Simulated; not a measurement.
# Simulated STM of Cu(110) with every third atom of each close-packed row removed, part 2 of 4

What would an STM show on Cu(110) with every third atom of each close-packed row removed at several biases?

Plane-wave DFT, PBE-D3(BJ), built-in PAW (the session's first sound run).

So far, work function, upper face (eV): step 2 (relaxing the slab) 4.31.

### Step 3. Band densities for the images

This step: plane-wave DFT, PBE-D3(BJ), built-in PAW; Tersoff-Hamann images.

In the Tersoff-Hamann model the current follows the density of the states between the Fermi level and the bias, at the tip's place. That density is a faint tail, so the mesh is dense, empty bands are added and converged tightly, and narrow windows give the spectrum.

File input.yaml:

```yaml
crystal:
  lattice:
    - [3.61, 0.0, 0.0]
    - [0.0, 7.6579664403, 0.0]
    - [0.0, 0.0, 22.1053109602]
  atoms:
    - { symbol: Cu, position: [0.0, 1.7e-09, 0.384522978] }
    - { symbol: Cu, position: [0.0, 0.3333333317, 0.384522978] }
    - { symbol: Cu, position: [0.0, 0.6666666667, 0.384522978] }
    - { symbol: Cu, position: [0.5, 0.1666666667, 0.442261489] }
    - { symbol: Cu, position: [0.5, 0.5000000017, 0.442261489] }
    - { symbol: Cu, position: [0.5, 0.8333333317, 0.442261489] }
    - { symbol: Cu, position: [0.0, -0.0013476097, 0.4982042563] }
    - { symbol: Cu, position: [0.0, 0.3346809431, 0.4982042563] }
    - { symbol: Cu, position: [0.0, 0.6666666667, 0.5025149922] }
    - { symbol: Cu, position: [0.5, 0.1666666667, 0.5575795012] }
    - { symbol: Cu, position: [0.5, 0.501404323, 0.5568154123] }
    - { symbol: Cu, position: [0.5, 0.8319290103, 0.5568154123] }
    - { symbol: Cu, position: [0.0, 0.0008940093, 0.6082949075] }
    - { symbol: Cu, position: [0.0, 0.332439324, 0.6082949075] }
kpoints:
  mp_grid: { grid: [16, 8, 1] }
hamiltonian:
  xc: pbe
  dispersion: d3bj
scf:
  occupations: { method: fermi_dirac, width: 0.05 }
  convergence: { dr2_threshold: 1.0e-09 }
  n_extra_bands: 28
efield:
  axis: 3
  dipole_correction: true
  ramp_position: 0.97
  ramp_width: 0.06
output:
  band_densities:
    - { e_range: [-0.3, 0] }
    - { e_range: [-1.0, 0] }
    - { e_range: [-2.0, 0] }
    - { e_range: [0, 0.3] }
    - { e_range: [0, 1.0] }
    - { e_range: [0, 2.0] }
    - { e_range: [-2.0, -1.8] }
    - { e_range: [-1.8, -1.6] }
    - { e_range: [-1.6, -1.4] }
    - { e_range: [-1.4, -1.2] }
    - { e_range: [-1.2, -1.0] }
    - { e_range: [-1.0, -0.8] }
    - { e_range: [-0.8, -0.6] }
    - { e_range: [-0.6, -0.4] }
    - { e_range: [-0.4, -0.2] }
    - { e_range: [-0.2, 0.0] }
    - { e_range: [0.0, 0.2] }
    - { e_range: [0.2, 0.4] }
    - { e_range: [0.4, 0.6] }
    - { e_range: [0.6, 0.8] }
    - { e_range: [0.8, 1.0] }
    - { e_range: [1.0, 1.2] }
    - { e_range: [1.2, 1.4] }
    - { e_range: [1.4, 1.6] }
    - { e_range: [1.6, 1.8] }
    - { e_range: [1.8, 2.0] }
  band_residual_tolerance: 0.0001
  dos: { projected: true, e_range: [-5, 4] }
  write_potential: true
  write_density: true
  volumetric_format: npy
```

Launch:

```
dft run input.yaml --threads 4 --pin off --max-ram 12288MiB --backend cpu --events-out ev --progress --plain --runs-dir out
```

Numbers of over 12 decimals in the logs are rounded to 6 here.

Output:

```text
[...]
Crystal: 14 atoms, lattice volume = 611.107 Å³
Basis set: ecut = 420 eV, 11881 PW (Γ)
Bands: 161, of which v1, the nominal top of the filled ones, is band 133 counted from 1 (132 counted from 0)
Symmetry: 4 space group operations
[...]
k-points: 45 of 128
[...]
SCF iter   1: F=—  HF=-92751.805018 eV  |F-HF|=—  |Δ(HF+E_count)|=         —  Δρ=2.41e-3  dr2=1.23e-1  ethr=1.77e-3  p=0.009 e·Å  D=2.62e-3 V/Å  ΔV_dip=-0.06 eV  dr2_dipole=2.91e-4  V_vac-E_F(+/−)=4.23/4.28 eV  ⟨swp⟩=7.5  Hψ=30845  notcnv=0  defer=431
[...]
SCF iter  14: F=-92751.814527 eV  HF=-92751.814527 eV  |F-HF|=1.69e-9  |Δ(HF+E_count)|=  1.46e-11  Δρ=1.50e-7  dr2=1.65e-10  ethr=1.00e-12  p=0.011 e·Å  D=3.32e-3 V/Å  ΔV_dip=-0.07 eV  dr2_dipole=2.13e-11  V_vac-E_F(+/−)=4.33/4.40 eV  ⟨swp⟩=19.5  Hψ=32859  notcnv=0
SCF 1 converged in 14 iterations: F = -92751.814527 eV  dr2 = 1.65e-10
[...]
WARN: The output density's exchange-correlation potential varies sharply where the density is thin. Do not read a vacuum level from v_tot or v_xc, or from such a field of the output density. On a cell that repeats whose density bears no net charge and no dipole along the vacuum's axis use v_es (v_loc + v_h of the components); under efield.dipole_correction with no amplitude use v_es + v_field, which holds any externa [...]
SCF converged after 14 iterations
Free energy (F): -92751.814527 eV
[...]
Internal energy: -92751.775189 eV  (E = F + TS)
E sigma→0 (E₀):  -92751.794858 eV
Entropy (-TS):   -0.039338 eV (-2.810 meV/atom)
Fermi energy:    1.386701 eV
Dipole field:    D = 0.003314 V/Å  (p = 0.011193 e·Å, saw-weighted, corrected)
Work function:   Φ+ = 4.3272 eV   Φ− = 4.4004 eV
[...]
--- Band table (eV; the first three rows and the last of 45) ---
  k-point 0: bands = [... 129 lower, 0.0240, 0.0775, 0.1246, 0.4089, 1.8613, 1.8659, 2.5204, 4.1977, ... 24 higher]
  k-point 1: bands = [... 129 lower, 0.0633, 0.1120, 0.2198, 0.4835, 1.4883, 2.2007, 2.6643, 4.0048, ... 24 higher]
  k-point 2: bands = [... 129 lower, 0.0944, 0.3351, 0.4280, 0.8791, 1.2115, 2.4015, 2.9837, 3.1663, ... 24 higher]
  k-point 44: bands = [... 129 lower, 0.1265, 0.7582, 1.0254, 1.0774, 1.4289, 1.8095, 1.8599, 2.6402, ... 24 higher]
--- Band densities, each state counted as filled ---
  window                                       electrons  max residual (eV)  cut levels
  e_range: [-0.3, 0]                            1.281250             2.6e-6           0
  e_range: [-1, 0]                              5.171875             2.6e-6           0
  e_range: [-2, 0]                             51.015625             2.6e-6           0
  e_range: [0, 0.3]                             1.406250             9.9e-6           0
  e_range: [0, 1]                               4.390625             2.5e-5           0
  e_range: [0, 2]                               9.484375             2.5e-5           0
  e_range: [-2, -1.8]                          12.343750             1.8e-6           0
  e_range: [-1.8, -1.6]                        13.828125             1.7e-6           0
  e_range: [-1.6, -1.4]                        15.031250             2.0e-6           0
  e_range: [-1.4, -1.2]                         3.328125             2.0e-6           0
  e_range: [-1.2, -1]                           1.312500             1.7e-6           0
  e_range: [-1, -0.8]                           1.359375             2.0e-6           0
  e_range: [-0.8, -0.6]                         0.906250             2.0e-6           0
  e_range: [-0.6, -0.4]                         1.187500             1.7e-6           0
  e_range: [-0.4, -0.2]                         0.750000             2.2e-6           0
  e_range: [-0.2, 0]                            0.968750             2.6e-6           0
  e_range: [0, 0.2]                             0.875000             9.9e-6           0
  e_range: [0.2, 0.4]                           1.125000             9.4e-6           0
  e_range: [0.4, 0.6]                           0.687500             2.5e-5           0
  e_range: [0.6, 0.8]                           0.656250             2.1e-5           0
  e_range: [0.8, 1]                             1.046875             1.7e-5           0
  e_range: [1, 1.2]                             1.156250             1.5e-5           0
  e_range: [1.2, 1.4]                           0.859375             1.4e-5           0
  e_range: [1.4, 1.6]                           1.031250             1.3e-5           0
  e_range: [1.6, 1.8]                           1.093750             1.1e-5           0
  e_range: [1.8, 2]                             0.953125             1.5e-5           0
```

Wall time 5.1 min (4 threads of Arm Neoverse V1, shared host); peak memory 5.2 GiB.

This step gave:

* energy at zero smearing: -92751.7949 eV
* work function, upper face: 4.327 eV
* work function, lower face: 4.400 eV
* dipole along the normal: 0.01119 e·Å
* decay constant at -0.3 V: 1.212 Å⁻¹
* decay constant at -1 V: 1.183 Å⁻¹
* decay constant at -2 V: 1.216 Å⁻¹
* decay constant at +0.3 V: 1.197 Å⁻¹
* decay constant at +1 V: 1.033 Å⁻¹
* decay constant at +2 V: 0.9284 Å⁻¹
* step between the vacuum levels: -0.07326 eV

Tip height over the top atom over a1 and a2. Constant current at the density 7.006e-05 e/Å^3, sample bias +1 V.

Ten even steps from '0' (2.88 Å) to '9' (3.75 Å):
```
8888888888777777888888888
7777777777777777777777777
7666666666666666666666666
5555555555555555555555555
4444444444444444444444444
3333333333333333333333333
1111111111111111111111111
0000000000000000000000000
0000000000000000000000000
0000000000000000000000000
1111111111111111111111111
3333333333333333333333333
4444444444444444444444444
5555555555555555555555555
7666666666666666666666666
7777777777777777777777777
8888888888777777888888888
9999888888888888888888999
9999999998888888899999999
9999999999999999999999999
9999999999999999999999999
9999999999999999999999999
9999999999999999999999999
9999999999999999999999999
9999999999999999999999999
9999999998888888899999999
9999888888888888888888999
```
Columns: a1 from 0 to 0.96; rows upwards: a2 from 0 to 0.963.

Tip height over the top atom over a1 and a2. Constant current at the density 1.094e-05 e/Å^3, sample bias -0.3 V.

Ten even steps from '0' (3.17 Å) to '9' (3.65 Å):
```
9999998888877778888899999
8888888877777777778888888
8877777776666666677777778
6666666655555555556666666
5555544444444444444445555
3333333332222222233333333
1111111111111111111111111
0000000000000000000000000
0000000000000000000000000
0000000000000000000000000
1111111111111111111111111
3333333332222222233333333
5555544444444444444445555
6666666655555555556666666
8877777776666666677777778
8888888877777777778888888
9999998888877778888899999
9999999888888888888999999
9999999888888888888999999
9999999888887788888999999
9999998888777777888899999
9999998888777777888899999
9999998888777777888899999
9999998888777777888899999
9999999888887788888999999
9999999888888888888999999
9999999888888888888999999
```
Columns: a1 from 0 to 0.96; rows upwards: a2 from 0 to 0.963.

Tip height over the top atom over a1 and a2. Constant current at the density 5.779e-05 e/Å^3, sample bias -1 V.

Ten even steps from '_' (3.06 Å) to '@' (3.69 Å):
```
@@@@%%%%%%%%%%%%####################%%%%%%%%%%%%@@
%%%%%%%%%%############********############%%%%%%%%
############****************************##########
**********++++++++++++++====++++++++++++++********
++++================------------================++
--------------::::::::::::::::::::::::------------
::::::::....................................::::::
......________________________________________....
__________________________________________________
......________________________________________....
::::::::....................................::::::
--------------::::::::::::::::::::::::------------
++++================------------================++
**********++++++++++++++====++++++++++++++********
############****************************##########
%%%%%%%%%%############********############%%%%%%%%
@@@@%%%%%%%%%%%%####################%%%%%%%%%%%%@@
@@@@@@@@@@@@%%%%%%%%%%########%%%%%%%%%%@@@@@@@@@@
@@@@@@@@@@@@@@%%%%%%%%%%%%%%%%%%%%%%%%@@@@@@@@@@@@
@@@@@@@@@@@@@@@@%%%%%%%%%%%%%%%%%%%%@@@@@@@@@@@@@@
@@@@@@@@@@@@@@@@%%%%%%%%%%%%%%%%%%%%@@@@@@@@@@@@@@
@@@@@@@@@@@@@@@@%%%%%%%%%%%%%%%%%%%%@@@@@@@@@@@@@@
@@@@@@@@@@@@@@@@%%%%%%%%%%%%%%%%%%%%@@@@@@@@@@@@@@
@@@@@@@@@@@@@@@@%%%%%%%%%%%%%%%%%%%%@@@@@@@@@@@@@@
@@@@@@@@@@@@@@@@%%%%%%%%%%%%%%%%%%%%@@@@@@@@@@@@@@
@@@@@@@@@@@@@@%%%%%%%%%%%%%%%%%%%%%%%%@@@@@@@@@@@@
@@@@@@@@@@@@%%%%%%%%%%########%%%%%%%%%%@@@@@@@@@@
```
Columns: a1 from 0 to 0.96; rows upwards: a2 from 0 to 0.963.

Tip height over the top atom over a1 and a2. Constant current at the density 7.976e-05 e/Å^3, sample bias -2 V.

Values in Å, 12 rows by 16 columns, each cell a mean:
```
3.61 3.60 3.59 3.57 3.56 3.53 3.52 3.50 3.50 3.51 3.52 3.54 3.56 3.58 3.60 3.60
3.47 3.47 3.46 3.44 3.42 3.40 3.39 3.38 3.37 3.38 3.39 3.41 3.43 3.45 3.46 3.47
3.28 3.27 3.26 3.25 3.24 3.22 3.21 3.20 3.20 3.20 3.21 3.23 3.24 3.26 3.27 3.27
3.12 3.11 3.11 3.10 3.09 3.08 3.07 3.06 3.06 3.06 3.07 3.08 3.09 3.10 3.11 3.11
3.17 3.17 3.16 3.15 3.14 3.12 3.11 3.11 3.11 3.11 3.12 3.13 3.14 3.15 3.16 3.17
3.37 3.36 3.35 3.34 3.32 3.31 3.29 3.28 3.28 3.28 3.30 3.31 3.33 3.35 3.36 3.37
3.54 3.54 3.52 3.51 3.49 3.47 3.45 3.44 3.44 3.45 3.46 3.48 3.50 3.52 3.53 3.54
3.64 3.64 3.63 3.61 3.59 3.57 3.55 3.54 3.54 3.54 3.56 3.58 3.60 3.62 3.63 3.64
3.69 3.68 3.67 3.66 3.63 3.61 3.59 3.58 3.58 3.58 3.60 3.62 3.64 3.66 3.68 3.69
3.70 3.69 3.68 3.66 3.64 3.62 3.60 3.59 3.58 3.59 3.61 3.63 3.65 3.67 3.69 3.69
3.70 3.69 3.68 3.66 3.64 3.62 3.60 3.59 3.58 3.59 3.60 3.63 3.65 3.67 3.68 3.69
3.68 3.67 3.66 3.64 3.62 3.60 3.58 3.57 3.57 3.57 3.59 3.61 3.63 3.65 3.67 3.67
```
Columns: a1 from 0 to 0.96; rows upwards: a2 from 0 to 0.963.

Density over a1 and a2. Constant height 3.5 Å over the top atom, sample bias -2 V.

Values in units of 1e-4 e/Å³, 12 rows by 16 columns, each cell a mean:
```
1.1 1.0 1.0 1.0 0.9 0.9 0.8 0.8 0.8 0.8 0.8 0.9 0.9 1.0 1.0 1.0
0.8 0.7 0.7 0.7 0.7 0.6 0.6 0.6 0.6 0.6 0.6 0.7 0.7 0.7 0.7 0.7
0.5 0.5 0.5 0.5 0.4 0.4 0.4 0.4 0.4 0.4 0.4 0.4 0.4 0.5 0.5 0.5
0.3 0.3 0.3 0.3 0.3 0.3 0.3 0.3 0.3 0.3 0.3 0.3 0.3 0.3 0.3 0.3
0.4 0.4 0.4 0.4 0.4 0.4 0.3 0.3 0.3 0.3 0.4 0.4 0.4 0.4 0.4 0.4
0.6 0.6 0.6 0.6 0.5 0.5 0.5 0.5 0.5 0.5 0.5 0.5 0.5 0.6 0.6 0.6
0.9 0.9 0.9 0.8 0.8 0.7 0.7 0.7 0.7 0.7 0.7 0.8 0.8 0.8 0.9 0.9
1.2 1.1 1.1 1.1 1.0 0.9 0.9 0.9 0.9 0.9 0.9 1.0 1.0 1.1 1.1 1.1
1.3 1.3 1.2 1.2 1.1 1.0 1.0 1.0 1.0 1.0 1.0 1.1 1.1 1.2 1.2 1.3
1.3 1.3 1.2 1.2 1.1 1.1 1.0 1.0 1.0 1.0 1.0 1.1 1.1 1.2 1.3 1.3
1.3 1.3 1.2 1.2 1.1 1.1 1.0 1.0 1.0 1.0 1.0 1.1 1.1 1.2 1.3 1.3
1.3 1.2 1.2 1.1 1.1 1.0 1.0 0.9 0.9 1.0 1.0 1.0 1.1 1.2 1.2 1.2
```
Columns: a1 from 0 to 0.96; rows upwards: a2 from 0 to 0.963.

Table of local density of states 4 A over the top atom by energy, zero at the Fermi level; values in e/(Å³ eV):

```
energy (eV)  mean over the cell  over Cu (atom 13)
      -1.90              7.9e-6             1.2e-5
      -1.70              6.1e-6             8.4e-6
      -1.50              4.5e-6             7.8e-6
      -1.30              2.1e-6             3.5e-6
      -1.10              8.9e-6             1.3e-5
      -0.90              3.5e-5             5.0e-5
      -0.70              1.8e-5             2.5e-5
      -0.50              1.4e-5             2.0e-5
      -0.30              7.9e-6             1.1e-5
      -0.10              1.5e-5             1.9e-5
       0.10              1.3e-5             1.7e-5
       0.30              1.2e-5             1.5e-5
       0.50              1.5e-5             2.3e-5
       0.70              1.3e-5             2.0e-5
       0.90              7.1e-5             9.6e-5
       1.10              1.6e-4             2.1e-4
       1.30              1.7e-4             2.4e-4
       1.50              1.4e-4             1.9e-4
       1.70              7.5e-5             1.1e-4
       1.90              1.2e-4             1.5e-4
```

States from -2 to 0 eV. The planar mean of the window's density by height over the top atom:

```csv
height over the top atom (Å),planar mean of the window's density (e/Å³)
1.50,0.00896
1.75,0.00503
2.00,0.00279
2.25,0.00155
2.50,8.6e-4
2.75,4.8e-4
3.00,2.6e-4
3.25,1.5e-4
3.50,8.0e-5
3.75,4.4e-5
4.00,2.4e-5
4.25,1.3e-5
4.50,7.0e-6
4.75,3.8e-6
5.00,2.0e-6
5.25,1.1e-6
5.50,5.9e-7
5.75,3.2e-7
6.00,1.7e-7
6.25,9.4e-8
6.50,5.1e-8
6.75,2.8e-8
7.00,1.5e-8
```

Projected DOS per atom over height of the atomic layer and energy from the Fermi level. Layers: Cu3 Cu3 Cu3 Cu3 Cu2 from below.

Ten even steps from '_' (0.05 states/eV) to '@' (7.06 states/eV), each cell a mean:
```
__________
__________
__________
__________
__________
__________
__________
__________
__________
__________
__________
__________
________..
@@++==++@@
##====++##
++--====++
==++++++--
--==--==--
..--::--..
..----::..
__..::..__
____..____
```
Columns: height of the atomic layer (Å) from 8.5 to 13.4 (not evenly spaced); rows upwards: energy from the Fermi level (eV) from -4.97 to 3.92.

Band density in the cb plane at fractional x = 0.000, with atoms of Cu within 0.2 Å of it.

Values in units of 1e-2 Å⁻³, 11 rows by 16 columns, each cell a mean:
```
0.0 0.0 0.0 0.0 0.2 0.8 2.4 0.3 3.0 0.9 0.8 2.4 0.4 0.0 0.0 0.0
0.0 0.0 0.0 0.0 0.1 0.5 0.5 0.3 0.3 0.3 0.4 0.5 0.2 0.0 0.0 0.0
0.0 0.0 0.0 0.0 0.2 0.6 0.8 0.3 0.7 0.6 0.3 0.2 0.1 0.0 0.0 0.0
0.0 0.0 0.0 0.0 0.2 1.3 5.1 0.3 5.6 2.3 0.3 0.1 0.0 0.0 0.0 0.0
0.0 0.0 0.0 0.0 0.2 0.6 0.8 0.3 0.8 0.6 0.3 0.2 0.1 0.0 0.0 0.0
0.0 0.0 0.0 0.0 0.1 0.5 0.5 0.3 0.3 0.3 0.4 0.5 0.2 0.0 0.0 0.0
0.0 0.0 0.0 0.0 0.2 0.8 2.1 0.3 2.6 0.8 0.8 2.2 0.3 0.0 0.0 0.0
0.0 0.0 0.0 0.0 0.2 1.3 4.7 0.3 6.0 1.3 1.2 4.7 0.4 0.0 0.0 0.0
0.0 0.0 0.0 0.0 0.1 0.6 0.5 0.3 0.4 0.3 0.2 0.5 0.2 0.0 0.0 0.0
0.0 0.0 0.0 0.0 0.1 0.6 0.5 0.3 0.4 0.3 0.2 0.5 0.2 0.0 0.0 0.0
0.0 0.0 0.0 0.0 0.2 1.3 4.5 0.3 5.7 1.2 1.2 4.4 0.4 0.0 0.0 0.0
```
Columns run along c (16.0 Å, from fractional 0.11 to 0.83 of the cell), rows up along b (7.7 Å). Atoms in or near the plane, at fractional coordinates: Cu at (0.38, 0.00), Cu at (0.38, 0.33), Cu at (0.38, 0.67), Cu at (0.50, 0.00), Cu at (0.50, 0.33), Cu at (0.50, 0.67), Cu at (0.61, 0.00), Cu at (0.61, 0.33).

Band density in the cb plane at fractional x = 0.000, with atoms of Cu within 0.2 Å of it.

Ten steps, logarithmic in the rise over the least value, from '0' (0.00 × 1e-1 Å⁻³) to '9' (7.19 × 1e-1 Å⁻³), each cell a mean:
```
00000000000012457852125886312587542100000000
00000000000012334421122443212344432100000000
00000000000011222221111221111223221000000000
00000000000011222221111222111222211000000000
00000000000011233321112222211111110000000000
00000000000012335631113564221111000000000000
00000000000012348952114897321110000000000000
00000000000012347742113786321111000000000000
00000000000012234421112343211111100000000000
00000000000011222221111222211111110000000000
00000000000011222221111121111222211000000000
00000000000012233321112222112233321100000000
00000000000012346631124664212465432100000000
00000000000012468963136997313799642100000000
00000000000012457852135886313687532100000000
00000000000012334421123342211244322100000000
00000000000012222221112222111112221100000000
00000000000012222221112221111112221100000000
00000000000012233321122222111223221100000000
00000000000012345642124664212466432100000000
00000000000012458963136997313799642100000000
```
Columns run along c (16.0 Å, from fractional 0.11 to 0.83 of the cell), rows up along b (7.7 Å). Atoms in or near the plane, at fractional coordinates: Cu at (0.38, 0.00), Cu at (0.38, 0.33), Cu at (0.38, 0.67), Cu at (0.50, 0.00), Cu at (0.50, 0.33), Cu at (0.50, 0.67), Cu at (0.61, 0.00), Cu at (0.61, 0.33).

Band density in the cb plane at fractional x = 0.000, with atoms of Cu within 0.2 Å of it.

Values in units of 1e0 Å⁻³, 11 rows by 16 columns, each cell a mean:
```
0.0 0.0 0.0 0.0 0.0 0.6 2.4 0.1 1.6 0.4 0.7 2.6 0.1 0.0 0.0 0.0
0.0 0.0 0.0 0.0 0.0 0.1 0.1 0.0 0.0 0.0 0.0 0.1 0.0 0.0 0.0 0.0
0.0 0.0 0.0 0.0 0.0 0.2 0.6 0.0 0.4 0.2 0.0 0.0 0.0 0.0 0.0 0.0
0.0 0.0 0.0 0.0 0.0 1.3 6.3 0.1 3.2 1.2 0.0 0.0 0.0 0.0 0.0 0.0
0.0 0.0 0.0 0.0 0.0 0.2 0.7 0.0 0.4 0.2 0.0 0.0 0.0 0.0 0.0 0.0
0.0 0.0 0.0 0.0 0.0 0.1 0.1 0.0 0.0 0.0 0.0 0.1 0.0 0.0 0.0 0.0
0.0 0.0 0.0 0.0 0.0 0.5 2.1 0.1 1.4 0.3 0.6 2.3 0.1 0.0 0.0 0.0
0.0 0.0 0.0 0.0 0.0 1.1 5.1 0.1 3.1 0.6 1.4 5.3 0.1 0.0 0.0 0.0
0.0 0.0 0.0 0.0 0.0 0.1 0.2 0.0 0.1 0.0 0.1 0.2 0.0 0.0 0.0 0.0
0.0 0.0 0.0 0.0 0.0 0.1 0.1 0.0 0.1 0.0 0.1 0.2 0.0 0.0 0.0 0.0
0.0 0.0 0.0 0.0 0.0 1.0 4.8 0.1 2.9 0.6 1.4 5.0 0.1 0.0 0.0 0.0
```
Columns run along c (16.0 Å, from fractional 0.11 to 0.83 of the cell), rows up along b (7.7 Å). Atoms in or near the plane, at fractional coordinates: Cu at (0.38, 0.00), Cu at (0.38, 0.33), Cu at (0.38, 0.67), Cu at (0.50, 0.00), Cu at (0.50, 0.33), Cu at (0.50, 0.67), Cu at (0.61, 0.00), Cu at (0.61, 0.33).

By hand: a state at energy E under a flat barrier decays with κ = 0.512 √(barrier in eV) Å⁻¹. For the window at +0.3 V the mean barrier is 4.33 − (+0.15) = 4.18 eV, so κ = 1.05 Å⁻¹ for states at the zone centre; the fit gives 1.20 Å⁻¹. It is larger, as for states with momentum along the surface, which decay faster.

Over the biases and setpoints the corrugation runs from 0.48 to 0.87 Å.

(Continued in part 3 of 4.)

[Logs are printed without paths, hosts, clocks, repeated set-up lines and the standing remarks that a program may print on its own settings, such as how far it seeks lower states.]

[Hosts, paths, dates, database ids (printed as entryN), source tags and the programs' standing remarks are cut or masked in the printed files.]
